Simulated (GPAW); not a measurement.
# Screening of a field by 1T-NbTe2 monolayer

How does 1T-NbTe2 monolayer screen a perpendicular field?

Main program and level: GPAW 26.7.0; GPAW, PAW setups; layer in a repeated cell with vacuum, relaxation of atoms and in-plane cell, in the first sound run; inputs show where later runs differ.

## Step 1: Set-up

The cell holds 3 atoms: 2 Te and 1 Nb. Cell: a = 4.108 Å, b = 4.108 Å, c = 17.254 Å, α = 90.0°, β = 90.0°, γ = 120.0°. Vacuum lies along c.

## Step 2: Relaxation

Forces are removed first; all later runs use this geometry.

Contents of run.py:

```python
import json
import numpy as np
from ase import Atoms
from ase.filters import FrechetCellFilter
from ase.optimize import BFGS
from gpaw import GPAW, PW

slab = Atoms(
    ['Te', 'Nb', 'Te'],
    positions=[
        [2.05386, 1.18580, 7.00000],
        [0.00000, 0.00000, 8.62693],
        [-0.00000, 2.37160, 10.25386]],
    cell=[[4.10773, 0.0, 0.0], [-2.05386, 3.5574, 0.0], [0.0, 0.0, 17.2539]],
    pbc=[True, True, True])

slab.calc = GPAW(mode=PW(600), xc='PBE', kpts={'size': (9, 9, 1), 'gamma': True},
                 occupations={'name': 'fermi-dirac', 'width': 0.05}, nbands='160%',
                 convergence={'density': 1e-05}, maxiter=200,
                 symmetry={'tolerance': 1e-3}, txt='slab.txt')
result = {}
# The in-plane cell is free; stress needs a cell that repeats along all three vectors
path = []
opt = BFGS(FrechetCellFilter(slab, mask=[1, 1, 0, 0, 0, 1]), maxstep=0.2)
opt.attach(lambda: path.append((slab.get_potential_energy(), slab.positions.tolist(), slab.get_forces().tolist())))
result['relaxed'] = bool(opt.run(fmax=0.02, steps=45))
result['path'] = path
result['cell'] = slab.cell.tolist()
print('in-plane lattice', slab.cell.cellpar().round(4)[[0, 1, 5]])
energy = slab.get_potential_energy()
fermi = slab.calc.get_fermi_level()
v = slab.calc.get_electrostatic_potential().mean((0, 1)) - fermi
n = slab.calc.get_pseudo_density().mean((0, 1))
L = slab.cell[2, 2]
z = np.arange(len(v)) * L / len(v)
low, high = slab.positions[:, 2].min(), slab.positions[:, 2].max()
below, above = np.interp([low - 4.8, high + 4.8], z, v)
slopes = [np.interp(x, z, np.gradient(v, z)) for x in (low - 4.8, high + 4.8)]
eps = np.array([[slab.calc.get_eigenvalues(k, s) for k in range(len(slab.calc.get_ibz_k_points()))]
                for s in range(slab.calc.get_number_of_spins())]) - fermi
top, bottom = eps[eps < 0].max(), eps[eps > 0].min()
dipole = slab.get_dipole_moment()[2]
print(f'energy {energy:.4f} eV, Fermi level {fermi:.4f} eV, dipole {dipole:.5f} e A')
print(f'potential 4.8 A off the faces, from the Fermi level: lower {below:.4f} eV, upper {above:.4f} eV')
print(f'slope of the potential there: lower {slopes[0]:.5f}, upper {slopes[1]:.5f} eV/A')
print(f'nearest levels on the mesh: {top:.4f} and {bottom:.4f} eV')
print('magnetic moment', round(slab.get_magnetic_moment(), 3))
result.update(energy=energy, fermi=fermi, dipole=dipole, below=below, above=above, slopes=slopes, edges=[top, bottom],
              z=z.tolist(), v=v.tolist(), n=n.tolist(), positions=slab.positions.tolist(),
              forces=slab.get_forces(apply_constraint=False).tolist(), moments=slab.get_magnetic_moments().tolist())
json.dump(result, open('result.json', 'w'))
```

Started as:

```
> OMP_NUM_THREADS=1 OPENBLAS_NUM_THREADS=1 python run.py
```

Output:

```text
Step          Energy          fmax
BFGS:    0      -17.437239        1.456150
BFGS:    1      -17.496565        1.329739
BFGS:    2      -17.832695        1.156521
BFGS:    3      -17.884908        1.184955
BFGS:    4      -17.984653        0.830004
BFGS:    5      -18.034902        0.294881
BFGS:    6      -18.044027        0.080232
BFGS:    7      -18.044825        0.002153
in-plane lattice [  3.6468   3.6468 119.9999]
energy -18.0294 eV, Fermi level 0.3414 eV, dipole -0.00097 e A
potential 4.8 A off the faces, from the Fermi level: lower 4.6035 eV, upper 4.6053 eV
slope of the potential there: lower -0.00072, upper -0.00017 eV/A
nearest levels on the mesh: -0.0474 and 0.0203 eV
magnetic moment 0.0
```

It took 3.8 min on 1 thread of Intel Xeon Platinum 8375C at 2.90GHz (Ice Lake), shared host; peak memory 0.31 GiB.

This step gave:

```
dipole along the normal                    : -9.71e-4 e·Å
levels nearest the Fermi level on the mesh : -0.04743, 0.02028 eV from the Fermi level
```

The electrostatic potential energy of an electron (without an applied field's), less the Fermi level, planar mean by z:

```
z (Å)  electrostatic potential energy of an electron (without an applied field's), less the Fermi level, planar mean (eV)
    0                                                                                                                4.60
    1                                                                                                                4.60
    2                                                                                                                4.60
    3                                                                                                                4.60
    4                                                                                                                4.57
    5                                                                                                                4.16
    6                                                                                                               -2.24
    7                                                                                                               -16.2
    8                                                                                                               -6.25
    9                                                                                                               -11.4
   10                                                                                                               -9.67
   11                                                                                                               -7.96
   12                                                                                                                3.70
   13                                                                                                                4.55
   14                                                                                                                4.60
   15                                                                                                                4.61
   16                                                                                                                4.60
   17                                                                                                                4.60
```

Table of pseudo valence density, planar mean by z:

```
z (Å)  pseudo valence density, planar mean (e/Å³)
  3.0                                      7.8e-5
  3.5                                      3.0e-4
  4.0                                     0.00119
  4.5                                     0.00481
  5.0                                      0.0196
  5.5                                      0.0748
  6.0                                       0.223
  6.5                                       0.203
  7.0                                       0.214
  7.5                                       0.336
  8.0                                       0.409
  8.5                                       0.962
  9.0                                       0.653
  9.5                                       0.326
 10.0                                       0.333
 10.5                                       0.117
 11.0                                       0.273
 11.5                                       0.138
 12.0                                      0.0389
 12.5                                     0.00954
 13.0                                     0.00239
 13.5                                      6.1e-4
 14.0                                      1.6e-4
 14.5                                      4.1e-5
```

The relaxation lowered the energy of the cell by 0.612 eV (energies extrapolated to zero smearing; the optimiser's log prints free energies). The largest force left on a free atom is 0.0016 eV/Å.

## Step 3: Plane waves, PBE

With the geometry fixed, the planar mean of the potential gives the vacuum level on each side.

This step: GPAW, PAW setups; slab in vacuum (GPAW 26.7.0).

The cell differs from the one that the last finished run ended in (c 17.254 → 17.719 Å).

run.py: that of step 2 with these lines changed.

```diff
@@ -3,4 +3,2 @@
 from ase import Atoms
-from ase.filters import FrechetCellFilter
-from ase.optimize import BFGS
 from gpaw import GPAW, PW
@@ -10,21 +8,14 @@
     positions=[
-        [2.05386, 1.18580, 7.00000],
-        [0.00000, 0.00000, 8.62693],
-        [-0.00000, 2.37160, 10.25386]],
-    cell=[[4.10773, 0.0, 0.0], [-2.05386, 3.5574, 0.0], [0.0, 0.0, 17.2539]],
-    pbc=[True, True, True])
+        [1.82342, 1.05275, 7.00000],
+        [0.00000, -0.00000, 8.85944],
+        [0.00000, 2.10551, 10.71889]],
+    cell=[[3.64684, 0.0, 0.0], [-1.82342, 3.15826, 0.0], [0.0, 0.0, 17.7189]],
+    pbc=[True, True, False])
 
-slab.calc = GPAW(mode=PW(600), xc='PBE', kpts={'size': (9, 9, 1), 'gamma': True},
+slab.calc = GPAW(mode=PW(400), xc='PBE', kpts={'size': (9, 9, 1), 'gamma': True},
                  occupations={'name': 'fermi-dirac', 'width': 0.05}, nbands='160%',
                  convergence={'density': 1e-05}, maxiter=200,
+                 poissonsolver={'dipolelayer': 'xy'},
                  symmetry={'tolerance': 1e-3}, txt='slab.txt')
 result = {}
-# The in-plane cell is free; stress needs a cell that repeats along all three vectors
-path = []
-opt = BFGS(FrechetCellFilter(slab, mask=[1, 1, 0, 0, 0, 1]), maxstep=0.2)
-opt.attach(lambda: path.append((slab.get_potential_energy(), slab.positions.tolist(), slab.get_forces().tolist())))
-result['relaxed'] = bool(opt.run(fmax=0.02, steps=45))
-result['path'] = path
-result['cell'] = slab.cell.tolist()
-print('in-plane lattice', slab.cell.cellpar().round(4)[[0, 1, 5]])
 energy = slab.get_potential_energy()
```

Output:

```text
energy -17.9938 eV, Fermi level 0.2124 eV, dipole -0.00066 e A
potential 4.8 A off the faces, from the Fermi level: lower 4.6026 eV, upper 4.6051 eV
slope of the potential there: lower -0.00027, upper 0.00027 eV/A
nearest levels on the mesh: -0.0476 and 0.0204 eV
magnetic moment 0.0
```

Wall time 15 s (1 thread); peak memory 0.19 GiB.

Numbers from this step:

- dipole along the normal: -6.62e-4 e·Å
- levels nearest the Fermi level on the mesh: -0.04760, 0.02036 eV from the Fermi level
- upper work function: 4.605 eV
- lower work function: 4.603 eV

The electrostatic potential energy of an electron (without an applied field's), less the Fermi level, planar mean by z:

```
z (Å)  electrostatic potential energy of an electron (without an applied field's), less the Fermi level, planar mean (eV)
  0.0                                                                                                                4.60
  0.5                                                                                                                4.60
  1.0                                                                                                                4.60
  1.5                                                                                                                4.60
  2.0                                                                                                                4.60
  2.5                                                                                                                4.60
  3.0                                                                                                                4.60
  3.5                                                                                                                4.60
  4.0                                                                                                                4.59
  4.5                                                                                                                4.54
  5.0                                                                                                                4.37
  5.5                                                                                                                3.67
  6.0                                                                                                               0.894
  6.5                                                                                                               -8.37
  7.0                                                                                                               -19.1
  7.5                                                                                                               -9.33
  8.0                                                                                                               -3.98
  8.5                                                                                                               -11.7
  9.0                                                                                                               -15.7
  9.5                                                                                                               -6.03
 10.0                                                                                                               -5.25
 10.5                                                                                                               -16.5
 11.0                                                                                                               -14.7
 11.5                                                                                                               -1.99
 12.0                                                                                                                2.88
 12.5                                                                                                                4.17
 13.0                                                                                                                4.50
 13.5                                                                                                                4.58
 14.0                                                                                                                4.60
 14.5                                                                                                                4.60
 15.0                                                                                                                4.60
 15.5                                                                                                                4.61
 16.0                                                                                                                4.61
 16.5                                                                                                                4.61
 17.0                                                                                                                4.61
 17.5                                                                                                                4.60
```

The pseudo valence density, planar mean oscillates, so the rows of the table below give means over windows of 1 Å about each position, cut where the curve ends. Its maxima inside the range that stand out by 2 % of the span (Å: e/Å³): 6.5: 0.279, 8.9: 1.05, 11.2: 0.279. Its minima: 7.0: 0.103, 10.8: 0.103.

Pseudo valence density, planar mean against z; means over each step:

| z (Å) | pseudo valence density, planar mean (e/Å³) |
| --- | --- |
| 3 | 5.8e-5 |
| 4 | 8.9e-4 |
| 5 | 0.0140 |
| 6 | 0.152 |
| 7 | 0.209 |
| 8 | 0.397 |
| 9 | 0.777 |
| 10 | 0.322 |
| 11 | 0.202 |
| 12 | 0.0905 |
| 13 | 0.00652 |
| 14 | 3.9e-4 |
| 15 | 2.7e-5 |

The potential is flat to 2.7e-4 eV/Å where it is read, so the vacuum is wide enough.

## Step 4: In a field

A uniform field along the normal polarises the slab; the atoms stay fixed, so this is the electronic response alone.

run.py: that of step 3 with these lines changed.

```diff
@@ -4,2 +4,3 @@
 from gpaw import GPAW, PW
+from gpaw.external import ConstantElectricField
 
@@ -18,2 +19,3 @@
                  poissonsolver={'dipolelayer': 'xy'},
+                 external=ConstantElectricField(-0.2, [0, 0, 1]),
                  symmetry={'tolerance': 1e-3}, txt='slab.txt')
```

Output:

```text
energy -18.0019 eV, Fermi level 0.2102 eV, dipole -0.08124 e A
potential 4.8 A off the faces, from the Fermi level: lower 3.9695 eV, upper 5.2460 eV
slope of the potential there: lower -0.00014, upper 0.00049 eV/A
nearest levels on the mesh: -0.0475 and 0.0204 eV
magnetic moment 0.0
```

Elapsed: 46 s, on 1 thread; peak memory 0.25 GiB.

Numbers from this step:

| Item | Value |
| --- | --- |
| dipole along the normal | -0.08124 e·Å |
| levels nearest the Fermi level on the mesh | -0.04752, 0.02036 eV from the Fermi level |
| potential below the slab, the applied field's own ramp left out | 3.969 eV from the Fermi level |
| potential above the slab, the applied field's own ramp left out | 5.246 eV from the Fermi level |

Table of electrostatic potential energy of an electron (without an applied field's), less the Fermi level, planar mean by z:

```
z (Å)  electrostatic potential energy of an electron (without an applied field's), less the Fermi level, planar mean (eV)
  0.0                                                                                                                4.61
  0.5                                                                                                                3.97
  1.0                                                                                                                3.97
  1.5                                                                                                                3.97
  2.0                                                                                                                3.97
  2.5                                                                                                                3.97
  3.0                                                                                                                3.97
  3.5                                                                                                                3.97
  4.0                                                                                                                3.96
  4.5                                                                                                                3.92
  5.0                                                                                                                3.75
  5.5                                                                                                                3.08
  6.0                                                                                                               0.362
  6.5                                                                                                               -8.82
  7.0                                                                                                               -19.5
  7.5                                                                                                               -9.59
  8.0                                                                                                               -4.14
  8.5                                                                                                               -11.7
  9.0                                                                                                               -15.7
  9.5                                                                                                               -5.91
 10.0                                                                                                               -5.03
 10.5                                                                                                               -16.2
 11.0                                                                                                               -14.2
 11.5                                                                                                               -1.49
 12.0                                                                                                                3.45
 12.5                                                                                                                4.78
 13.0                                                                                                                5.13
 13.5                                                                                                                5.21
 14.0                                                                                                                5.24
 14.5                                                                                                                5.24
 15.0                                                                                                                5.25
 15.5                                                                                                                5.25
 16.0                                                                                                                5.25
 16.5                                                                                                                5.25
 17.0                                                                                                                5.25
 17.5                                                                                                                5.00
```

The dipole is now -0.0812 e Å, against -6.6e-4 in the run without a field.

(Continued in part 2 of 2.)

[Logs are printed without paths, hosts, clocks, repeated set-up lines and the standing remarks that a program may print on its own settings, such as how far it seeks lower states.]

[Hosts, paths, dates, database ids (printed as entryN), source tags and the programs' standing remarks are cut or masked in the printed files.]
